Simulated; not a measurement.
## Simulated STM of Cr monolayer on Co(0001), started antiferromagnetic

Wanted: filled- and empty-state images of Cr monolayer on Co(0001), started antiferromagnetic.

Main program and level: unnamed code; plane-wave DFT, PBE, built-in PAW, in the first sound run; inputs show where later runs differ.

## 1. The starting structure

The cell holds 10 atoms: 8 Co and 2 Cr. Its edges and angles: a = 5.020 Å, b = 2.510 Å, c = 25.142 Å, α = 90.0°, β = 90.0°, γ = 60.0°. Vacuum lies along c.

## 2. Relaxation

The structure is relaxed first, because levels and dipoles at a surface follow the positions of the outer atoms.

The input, input.yaml:

```yaml
crystal:
  lattice:
    - [5.02, 0.0, 0.0]
    - [1.255, 2.1737237635, 0.0]
    - [0.0, 0.0, 25.14244]
  atoms:
    - { symbol: Co, position: [0.0, 0.0, 0.3380737908], spin: 1.7 }
    - { symbol: Co, position: [0.5, 0.0, 0.3380737908], spin: 1.7 }
    - { symbol: Co, position: [0.33333333, 0.66666667, 0.4190368954], spin: 1.7 }
    - { symbol: Co, position: [0.83333333, 0.66666667, 0.4190368954], spin: 1.7 }
    - { symbol: Co, position: [0.0, 0.0, 0.5], spin: 1.7 }
    - { symbol: Co, position: [0.5, 0.0, 0.5], spin: 1.7 }
    - { symbol: Co, position: [0.33333333, 0.66666667, 0.5809631046], spin: 1.7 }
    - { symbol: Co, position: [0.83333333, 0.66666667, 0.5809631046], spin: 1.7 }
    - { symbol: Cr, position: [0.0, 0.0, 0.6619262092], spin: 3.0 }
    - { symbol: Cr, position: [0.5, 0.0, 0.6619262092], spin: -3.0 }
magnetization:
  spin_polarized: true
kpoints:
  mp_grid: { grid: [7, 13, 1] }
hamiltonian:
  xc: pbe
scf:
  occupations: { method: fermi_dirac, width: 0.1 }
  convergence: { dr2_threshold: 1.0e-08 }
efield:
  axis: 3
  dipole_correction: true
  ramp_position: 0.97
  ramp_width: 0.06
relax:
  f_tol: 0.015
  max_steps: 90
  constraints: [{ sites: [0, 1, 2, 3] }]
output:
  write_potential: true
  write_density: true
  volumetric_format: npy
```

The run is started by

```
> dft run input.yaml --threads 4 --pin off --max-ram 12288MiB --backend cpu --events-out ev --progress --plain --runs-dir out
```

Numbers of over 12 decimals in the logs are rounded to 6 here.

The program printed:

```text
Warning: crystal.symmetry: narrowed to the stabiliser of the k-point mesh — unitary ops 2 → 1; excluded 1 operation that carries a point of the 7×13×1 mesh (shift [0, 0, 0]) off the mesh (the run samples exactly the mesh kpoints.mp_grid names, as under crystal.symmetry.detect: false, and its converged state has the mesh's symmetry, not the crystal's; ε∞, the Born charges and the force constants of a linear response (`dielectric:` by the response, `phonons.method: dfpt`) are averaged over those of the crystal's operations that the state keeps within a tolerance, where `mesh_tensors`, `unaveraged_element` or `gamma_mean_max_change_ev_ang2` stands beside them; [rest of the remark cut]
Engine: dft, aarch64-unknown-linux-gnu
Pseudopotentials: kind: paw
Pseudopotential: Co, paw, valence charge 17, recommended cutoff 420 eV (normal), Co.paw
Pseudopotential: Cr, paw, valence charge 14, recommended cutoff 420 eV (normal), Cr.paw
Functional definition: PBE
  parameter kappa = 0.804
  parameter beta = 0.066725
  exchange = pbe_x(kappa = kappa, mu = beta*pi^2/3)
  correlation = pbe_c(beta = beta)
Crystal: 10 atoms, lattice volume = 274.357 Å³
Basis set: ecut = 420 eV, 5391 PW (Γ), exchange–correlation on 72×36×360 points (8 copies of the dense FFT grid, shifted against one another)
Bands: 111, of which v1, the nominal top of the filled ones, is band 82 counted from 1 (81 counted from 0)
Symmetry: 1 space group operations
k-points: 46 of 91 (time reversal used)
Non-local potential: Co, projectors of the file, l = 0: 3, l = 1: 2, l = 2: 3, l = 3: 1
Non-local potential: Cr, projectors of the file, l = 0: 3, l = 1: 2, l = 2: 3, l = 3: 1
PAW form: soft (Blöchl's): semilocal exchange-correlation on the pseudo side does not see the compensation charge
PAW one-centre angular grid: Co, 590 points (default); XC on 64 Gauss nodes
PAW one-centre angular grid: Cr, 590 points (default); XC on 64 Gauss nodes
Initial density: superposition of atomic densities (neutral atoms: chi_scale 0, normalization atom)
Starting moments: Σ|m| = 19.6 μB on 10 of 10 sites
Initial wavefunctions: pseudopotential atomic-orbital guess
Functional: x = pbe(κ = 0.804, μ = 0.219515), c = pbe(β = 0.066725)
SCF iter   1: F=—  HF=-47758.615236 eV  |F-HF|=—  |Δ(HF+E_count)|=         —  Δρ=5.31e-2 (↑3.70e-2 ↓5.31e-2)  dr2=4.94e1  dr2_m=1.36e0  M=12.874 μB ∫|m|=17.817 μB  β_m=1.00  ethr=3.10e-3  p=0.000 e·Å  D=2.49e-7 V/Å  ΔV_dip=-0.00 eV  dr2_dipole=8.39e0  V_vac-E_F(+/−)=7.22/7.22 eV  ⟨swp⟩=8.8  Hψ=49643  notcnv=0  defer=504
Mixer restart at iter 1: flushing history
efield: sawtooth ramp at fractional position 0.9700 (set: `efield.ramp_position`, or a place that a band, a saddle search or an elastic batch's reference lends), width 0.0600; the density the first Hamiltonian is built on has a dipole p = 0.000 e·Å; the dipole correction subtracts the counter field D = 2.49e-7 V/Å, which shifts the + side's vacuum level by -0.00 eV against the − side's; the planar-averaged density in the ramp window peaks in size at 1.1e-5 e/Å³
preconditioner: auto → LDOS  [metal: Δε(μ)=0.003 eV  Ē_g=6.924 eV  σ=0.100 eV  W_gap=0.01  n_scr=56 (ndim 8)  ℏωp=20.5 eV  f_vac=0.536  D(μ)=12.13/eV (n_scr^D=82)]
spin=Collinear: LDOS preconditioning applied to the charge; magnetization (m = ρ↑ − ρ↓) channel mixes plain (no charge-response kernel on spin).
SCF iter   2: F=—  HF=-47754.745651 eV  |F-HF|=—  |Δ(HF+E_count)|=    3.87e0  Δρ=2.11e-2 (↑2.11e-2 ↓1.49e-2)  dr2=6.56e0  dr2_m=1.46e-1  M=12.860 μB ∫|m|=18.472 μB  β_m=0.33  ethr=3.10e-3  p=0.011 e·Å  D=6.96e-3 V/Å  ΔV_dip=-0.17 eV  dr2_dipole=1.03e0  V_vac-E_F(+/−)=6.29/6.46 eV  ⟨swp⟩=3.0  Hψ=20146  notcnv=0  defer=945
density mixer auto → msr1: a metal under ldos (density of states about μ 3.21 of a free-electron gas's, 56 screened modes)
SCF iter   3: F=—  HF=-47757.902023 eV  |F-HF|=—  |Δ(HF+E_count)|=    3.16e0  Δρ=8.42e-3 (↑8.42e-3 ↓8.16e-3)  dr2=4.59e-1  dr2_m=9.67e-2  M=12.753 μB ∫|m|=18.593 μB  β_m=0.40  ethr=3.10e-3  p=0.008 e·Å  D=5.34e-3 V/Å  ΔV_dip=-0.13 eV  dr2_dipole=3.48e-3  V_vac-E_F(+/−)=5.78/5.91 eV  ⟨swp⟩=2.8  Hψ=15795  notcnv=0  defer=907
SCF iter   4: F=—  HF=-47759.668928 eV  |F-HF|=—  |Δ(HF+E_count)|=    1.77e0  Δρ=5.69e-3 (↑5.34e-3 ↓5.69e-3)  dr2=4.34e-1  dr2_m=4.07e-2  M=12.647 μB ∫|m|=18.533 μB  β_m=0.55  ethr=2.80e-4  p=0.006 e·Å  D=3.90e-3 V/Å  ΔV_dip=-0.10 eV  dr2_dipole=1.63e-1  V_vac-E_F(+/−)=5.39/5.49 eV  ⟨swp⟩=2.4  Hψ=17291  notcnv=0  defer=876
SCF iter   5: F=—  HF=-47760.437022 eV  |F-HF|=—  |Δ(HF+E_count)|=   7.68e-1  Δρ=4.92e-3 (↑2.61e-3 ↓4.92e-3)  dr2=1.19e-1  dr2_m=2.43e-2  M=12.476 μB ∫|m|=18.302 μB  β_m=0.69  ethr=2.65e-4  p=-0.001 e·Å  D=-7.51e-4 V/Å  ΔV_dip=0.02 eV  dr2_dipole=4.85e-2  V_vac-E_F(+/−)=5.24/5.22 eV  ⟨swp⟩=2.2  Hψ=16043  notcnv=0  defer=859
SCF iter   6: F=—  HF=-47760.991589 eV  |F-HF|=—  |Δ(HF+E_count)|=         —  Δρ=2.45e-2 (↑2.45e-2 ↓2.18e-2)  dr2=3.37e-1  dr2_m=1.31e0  M=11.807 μB ∫|m|=16.329 μB  β_m=1.00  ethr=7.23e-5  p=-0.008 e·Å  D=-5.27e-3 V/Å  ΔV_dip=0.13 eV  dr2_dipole=9.64e-2  V_vac-E_F(+/−)=5.20/5.07 eV  ⟨swp⟩=2.4  Hψ=20105  notcnv=0  defer=853  κ⁻¹=7.2e-4(r=4)
SCF iter   7: F=—  HF=-47761.869039 eV  |F-HF|=—  |Δ(HF+E_count)|=   8.77e-1  Δρ=3.01e-2 (↑2.64e-2 ↓3.01e-2)  dr2=5.25e1  dr2_m=3.31e-1  M=12.292 μB ∫|m|=16.764 μB  β_m=0.69  ethr=3.05e-5  p=0.014 e·Å  D=9.39e-3 V/Å  ΔV_dip=-0.24 eV  dr2_dipole=1.71e1  V_vac-E_F(+/−)=4.13/4.36 eV  ⟨swp⟩=3.8  Hψ=26715  notcnv=0  defer=847
SCF iter   8: F=—  HF=-47761.038741 eV  |F-HF|=—  |Δ(HF+E_count)|=   8.30e-1  Δρ=1.59e-2 (↑1.59e-2 ↓1.48e-2)  dr2=4.13e0  dr2_m=3.70e-2  M=11.599 μB ∫|m|=15.464 μB  β_m=0.63  ethr=3.05e-5  p=-0.016 e·Å  D=-1.06e-2 V/Å  ΔV_dip=0.27 eV  dr2_dipole=8.43e-1  V_vac-E_F(+/−)=5.07/4.80 eV  ⟨swp⟩=3.1  Hψ=26270  notcnv=0  defer=802
SCF iter   9: F=—  HF=-47760.792846 eV  |F-HF|=—  |Δ(HF+E_count)|=   2.46e-1  Δρ=9.70e-3 (↑9.70e-3 ↓5.73e-3)  dr2=4.51e-1  dr2_m=8.10e-2  M=11.555 μB ∫|m|=15.375 μB  β_m=0.54  ethr=3.05e-5  p=-0.024 e·Å  D=-1.57e-2 V/Å  ΔV_dip=0.39 eV  dr2_dipole=1.77e-2  V_vac-E_F(+/−)=5.18/4.79 eV  ⟨swp⟩=3.2  Hψ=24261  notcnv=0  defer=803
SCF iter  10: F=—  HF=-47760.669065 eV  |F-HF|=—  |Δ(HF+E_count)|=   1.24e-1  Δρ=4.27e-3 (↑4.27e-3 ↓3.27e-3)  dr2=1.50e-1  dr2_m=2.19e-2  M=11.623 μB ∫|m|=15.367 μB  β_m=0.56  ethr=3.05e-5  p=-0.016 e·Å  D=-1.07e-2 V/Å  ΔV_dip=0.27 eV  dr2_dipole=5.73e-2  V_vac-E_F(+/−)=5.26/4.99 eV  ⟨swp⟩=3.0  Hψ=22815  notcnv=0  defer=819
[...]
SCF iter   8: F=—  HF=-47760.770173 eV  |F-HF|=—  |Δ(HF+E_count)|=   2.29e-7  Δρ=5.67e-6 (↑5.67e-6 ↓4.14e-6)  dr2=1.29e-7  dr2_m=3.92e-8  M=11.065 μB ∫|m|=13.434 μB  β_m=0.80  ethr=2.46e-10  p=-0.017 e·Å  D=-1.09e-2 V/Å  ΔV_dip=0.27 eV  dr2_dipole=1.71e-9  V_vac-E_F(+/−)=5.26/4.99 eV  ⟨swp⟩=2.2  Hψ=14379  notcnv=0  defer=821
SCF iter   9: F=—  HF=-47760.770173 eV  |F-HF|=—  |Δ(HF+E_count)|=   2.55e-9  Δρ=4.49e-6 (↑4.49e-6 ↓3.92e-6)  dr2=1.41e-7  dr2_m=2.74e-8  M=11.065 μB ∫|m|=13.434 μB  β_m=0.70  ethr=7.84e-11  p=-0.017 e·Å  D=-1.09e-2 V/Å  ΔV_dip=0.27 eV  dr2_dipole=2.28e-8  V_vac-E_F(+/−)=5.26/4.99 eV  ⟨swp⟩=2.7  Hψ=19661  notcnv=0  defer=821
SCF iter  10: F=—  HF=-47760.770173 eV  |F-HF|=—  |Δ(HF+E_count)|=  8.00e-11  Δρ=3.44e-6 (↑3.34e-6 ↓3.44e-6)  dr2=5.21e-8  dr2_m=2.58e-8  M=11.065 μB ∫|m|=13.434 μB  β_m=0.66  ethr=7.84e-11  p=-0.017 e·Å  D=-1.09e-2 V/Å  ΔV_dip=0.27 eV  dr2_dipole=2.07e-8  V_vac-E_F(+/−)=5.26/4.99 eV  ⟨swp⟩=2.1  Hψ=14008  notcnv=0  defer=821
SCF iter  11: F=—  HF=-47760.770173 eV  |F-HF|=—  |Δ(HF+E_count)|=   2.11e-8  Δρ=2.88e-6 (↑2.88e-6 ↓2.81e-6)  dr2=6.48e-9  dr2_m=1.94e-8  M=11.065 μB ∫|m|=13.434 μB  β_m=0.83  ethr=3.18e-11  p=-0.017 e·Å  D=-1.09e-2 V/Å  ΔV_dip=0.27 eV  dr2_dipole=1.00e-9  V_vac-E_F(+/−)=5.26/4.99 eV  ⟨swp⟩=2.2  Hψ=15181  notcnv=0  defer=821
SCF iter  12: F=—  HF=-47760.770173 eV  |F-HF|=—  |Δ(HF+E_count)|=   1.94e-8  Δρ=1.85e-6 (↑1.84e-6 ↓1.85e-6)  dr2=5.88e-9  dr2_m=7.05e-9  M=11.065 μB ∫|m|=13.434 μB  β_m=0.92  ethr=3.95e-12  p=-0.017 e·Å  D=-1.09e-2 V/Å  ΔV_dip=0.27 eV  dr2_dipole=3.89e-10  V_vac-E_F(+/−)=5.26/4.99 eV  ⟨swp⟩=3.3  Hψ=23196  notcnv=0  defer=821
SCF iter  13: F=—  HF=-47760.770173 eV  |F-HF|=—  |Δ(HF+E_count)|=   1.15e-8  Δρ=1.05e-6 (↑1.05e-6 ↓9.58e-7)  dr2=7.40e-9  dr2_m=6.58e-10  M=11.065 μB ∫|m|=13.434 μB  β_m=0.81  ethr=3.58e-12  p=-0.017 e·Å  D=-1.09e-2 V/Å  ΔV_dip=0.27 eV  dr2_dipole=1.20e-10  V_vac-E_F(+/−)=5.26/4.99 eV  ⟨swp⟩=3.3  Hψ=23928  notcnv=0  defer=821
SCF iter  14: F=—  HF=-47760.770173 eV  |F-HF|=—  |Δ(HF+E_count)|=   6.80e-9  Δρ=9.45e-7 (↑9.45e-7 ↓4.31e-7)  dr2=2.60e-9  dr2_m=6.11e-10  M=11.065 μB ∫|m|=13.434 μB  β_m=0.76  ethr=3.58e-12  p=-0.017 e·Å  D=-1.09e-2 V/Å  ΔV_dip=0.27 eV  dr2_dipole=3.95e-10  V_vac-E_F(+/−)=5.26/4.99 eV  ⟨swp⟩=2.3  Hψ=19637  notcnv=0  defer=821
SCF iter  15: F=-47760.770173 eV  HF=-47760.770173 eV  |F-HF|=4.22e-9  |Δ(HF+E_count)|=  6.40e-10  Δρ=1.07e-6 (↑3.53e-7 ↓1.07e-6)  dr2=6.01e-9  dr2_m=8.42e-10  M=11.065 μB ∫|m|=13.434 μB  ethr=1.58e-12  p=-0.017 e·Å  D=-1.09e-2 V/Å  ΔV_dip=0.27 eV  dr2_dipole=4.10e-10  V_vac-E_F(+/−)=5.26/4.99 eV  ⟨swp⟩=6.3  Hψ=59298  notcnv=0
the starting moments were not kept: 1 of 10 ended reversed and 9 kept their direction, counting a site from 0.1 μB. The largest reversed, site 8 (counted from 0, in the order of the report's site_moments_mub), started with +3.0 μB and closes at -2.6e-1 μB in its sphere.
SCF 6 converged in 15 iterations: F = -47760.770173 eV  dr2 = 6.01e-9
relax step   6: F+E_penalty+E_count = -47760.77017287 eV  Δ(F+E_penalty+E_count) = -6.359e-5 eV  max|allowed force component| = 1.815e-3 eV/Å  Δτ_max = 0.0039 Å  (15 SCF iters, accepted)
NSCF: frozen V_eff on 46 k-points
the band table was solved once a step of the walk had ended and its energy, with any forces and stress, was formed, with the checks that follow a solve (54872 applications of the Hamiltonian). They found nothing against the state; the energy, forces and stress were not computed again (output.eigenvalues in the input reference)
WARN: The output density's exchange-correlation potential varies sharply where the density is thin. Do not read a vacuum level from v_tot or v_xc, or from such a field of the output density. On a cell that repeats whose density bears no net charge and no dipole along the vacuum's axis use v_es (v_loc + v_h of the components); under efield.dipole_correction with no amplitude use v_es + v_field, which holds any externa [...]
SCF converged after 15 iterations
Magnetization: 11.0648 μB (87.5324 up, 76.4676 down)
Absolute magnetization: 13.4377 μB (∫|ρ↑−ρ↓|, with the PAW one-centre terms)
Spin contamination: 0.6053 ħ² per cell (⟨S²⟩ above its minimum at these occupations)
Per-site moments (μB) at R_I (Å): [(1.807560, 1.030734), (1.807559, 1.030734), (1.730686, 1.019344), (1.730748, 1.019391), (1.649166, 1.019391), (1.649031, 1.019344), (0.882198, 0.997514), (0.882235, 0.997532), (-0.259203, 0.997514), (-0.260815, 0.997532)]
Free energy (F): -47760.770173 eV
Harris-Foulkes:  -47760.770173 eV  (|F-HF|=4.22e-9)
Internal energy: -47760.385758 eV  (E = F + TS)
E sigma→0 (E₀):  -47760.577965 eV
Entropy (-TS):   -0.384415 eV (-38.442 meV/atom)
Fermi energy:    4.575107 eV
Dipole field:    D = -0.010922 V/Å  (p = -0.016560 e·Å, saw-weighted, corrected)
Work function:   Φ+ = 5.2599 eV   Φ− = 4.9853 eV
Levels:          The Fermi level and band energies are counted from a zero that moves with the ramp; work functions are not
--- Per-component energies (eV) ---
  E_band       = -4561.358434
  E_kinetic    = 4310.109134
  E_local      = -377854.605041  (includes V_loc(G=0)·N_el)
  E_nonlocal   = 3795.245840
  E_hartree    = 185786.253616
  E_xc         = -1546.141959
  E_vxc        = -1990.591956  (∫ρ·V_xc dr)
  E_paw        = -14514.386287  (= ΣΔE_a)
  E_vpaw       = -4393.691671  (= ΣTr[D̂ρ^β])
  E_aug_tail   = 0.001274  (compensation charges beyond the density's cutoff)
  E_efield     = 0.000090  (sawtooth field / dipole correction)
  E_vefield    = -0.331864  (∫n·V_field dr)
  E_ewald      = 152263.137574
  E_smearing   = -0.384415  (= −TS)
  E_closure    = 0.000000  (closes the sum)
  Σ components = -47760.770173   (vs F -47760.770173, Δ=0.00e0)
--- Forces (eV/Å), atoms counted from 1 ---
  atom   1  Co     0.00038558     0.00030750     0.39451414
  atom   2  Co     0.00038154     0.00030920     0.39444535
  atom   3  Co    -0.00035754    -0.00032017    -0.39389446
  atom   4  Co    -0.00040533    -0.00028887    -0.39315536
  atom   5  Co    -0.00181543     0.00104400    -0.00128586
  atom   6  Co     0.00178694    -0.00103374    -0.00148107
  atom   7  Co    -0.00134357     0.00075670     0.00045157
  atom   8  Co     0.00135679    -0.00077126    -0.00031147
  atom   9  Cr     0.00010648    -0.00010611     0.00080679
  atom  10  Cr    -0.00009558     0.00010289    -0.00009886
  max |Σ_I F_I| component: 9.22e-6 eV/Å
--- Band table (eV; the first three rows and the last of 92) ---
  k-point 0 ↑: bands = [... 78 lower, 3.5147, 3.6457, 3.6483, 3.6618, 3.8325, 3.9386, 4.0145, 4.0690, ... 25 higher]
  k-point 1 ↑: bands = [... 78 lower, 3.5033, 3.5577, 3.6194, 3.6530, 3.6708, 3.8850, 3.9272, 4.0371, ... 25 higher]
  k-point 2 ↑: bands = [... 78 lower, 3.3528, 3.5059, 3.5470, 3.5772, 3.7227, 3.7275, 3.9110, 4.1222, ... 25 higher]
  k-point 45 ↓: bands = [... 78 lower, 4.6235, 4.6498, 4.7671, 4.7869, 4.8656, 4.8927, 5.0410, 5.0663, ... 25 higher]
--- Relaxed structure (6 steps of the walk, 6 accepted, 0 SCFs on fresh bases) ---
  F+E_penalty+E_count = -47760.77017287 eV   max|allowed force component| = 1.815e-3 eV/Å
  atoms:
    - { symbol: Co, position: [0.0, 0.0, 0.338074] }
    - { symbol: Co, position: [0.500000, 0.0, 0.338074] }
    - { symbol: Co, position: [0.333333, 0.66666667, 0.419037] }
    - { symbol: Co, position: [0.833333, 0.66666667, 0.419037] }
    - { symbol: Co, position: [-0.000457097, 0.000759893, 0.498701] }
    - { symbol: Co, position: [0.499475, 0.00082745, 0.498700] }
    - { symbol: Co, position: [0.333115, 0.667144, 0.579633] }
    - { symbol: Co, position: [0.833056, 0.667204, 0.579631] }
    - { symbol: Cr, position: [-0.000228954, 0.000493672, 0.656629] }
    - { symbol: Cr, position: [0.499775, 0.000482718, 0.656638] }
```

Elapsed: 18 min, on 4 threads of Arm Neoverse V1, shared host; peak memory 2.3 GiB.

Step by step:

```csv
step,energy less that of the first step (eV),largest force component (eV/Å)
1,0.0000,0.4787
2,-0.0285,0.3492
3,-0.0367,0.4143
4,-0.0551,0.0297
5,-0.0551,0.0210
6,-0.0552,0.0018
```

The atoms that moved most (Å):

| atom | dx | dy | dz | length |
| --- | --- | --- | --- | --- |
| Cr9 | -0.001 | 0.001 | -0.133 | 0.133 |
| Cr10 | -0.001 | 0.001 | -0.133 | 0.133 |
| Co8 | -0.001 | 0.001 | -0.033 | 0.034 |
| Co7 | 0.000 | 0.001 | -0.033 | 0.033 |
| Co6 | -0.002 | 0.002 | -0.033 | 0.033 |
| Co5 | -0.001 | 0.002 | -0.033 | 0.033 |

Numbers from this step:

| Quantity | Value |
| --- | --- |
| energy at zero smearing | -47760.5780 eV |
| total moment | 11.06 μB |
| work function, upper face | 5.260 eV |
| work function, lower face | 4.985 eV |
| dipole along the normal | -0.01656 e·Å |
| step between the vacuum levels | 0.2746 eV |

Site moment by atom:

| atom | site moment (μB) |
| --- | --- |
| Co1 | 1.81 |
| Co2 | 1.81 |
| Co3 | 1.73 |
| Co4 | 1.73 |
| Co5 | 1.65 |
| Co6 | 1.65 |
| Co7 | 0.88 |
| Co8 | 0.88 |
| Cr9 | -0.26 |
| Cr10 | -0.26 |

The relaxation took 6 steps and lowered the energy by 0.055 eV; the largest force on the free atoms ends at 0.0018 eV/Å.

The work function of the upper face is 5.26 eV.

(Continued in part 2 of 3.)

[Logs are printed without paths, hosts, clocks, repeated set-up lines and the standing remarks that a program may print on its own settings, such as how far it seeks lower states.]

[Hosts, paths, dates, database ids (printed as entryN), source tags and the programs' standing remarks are cut or masked in the printed files.]
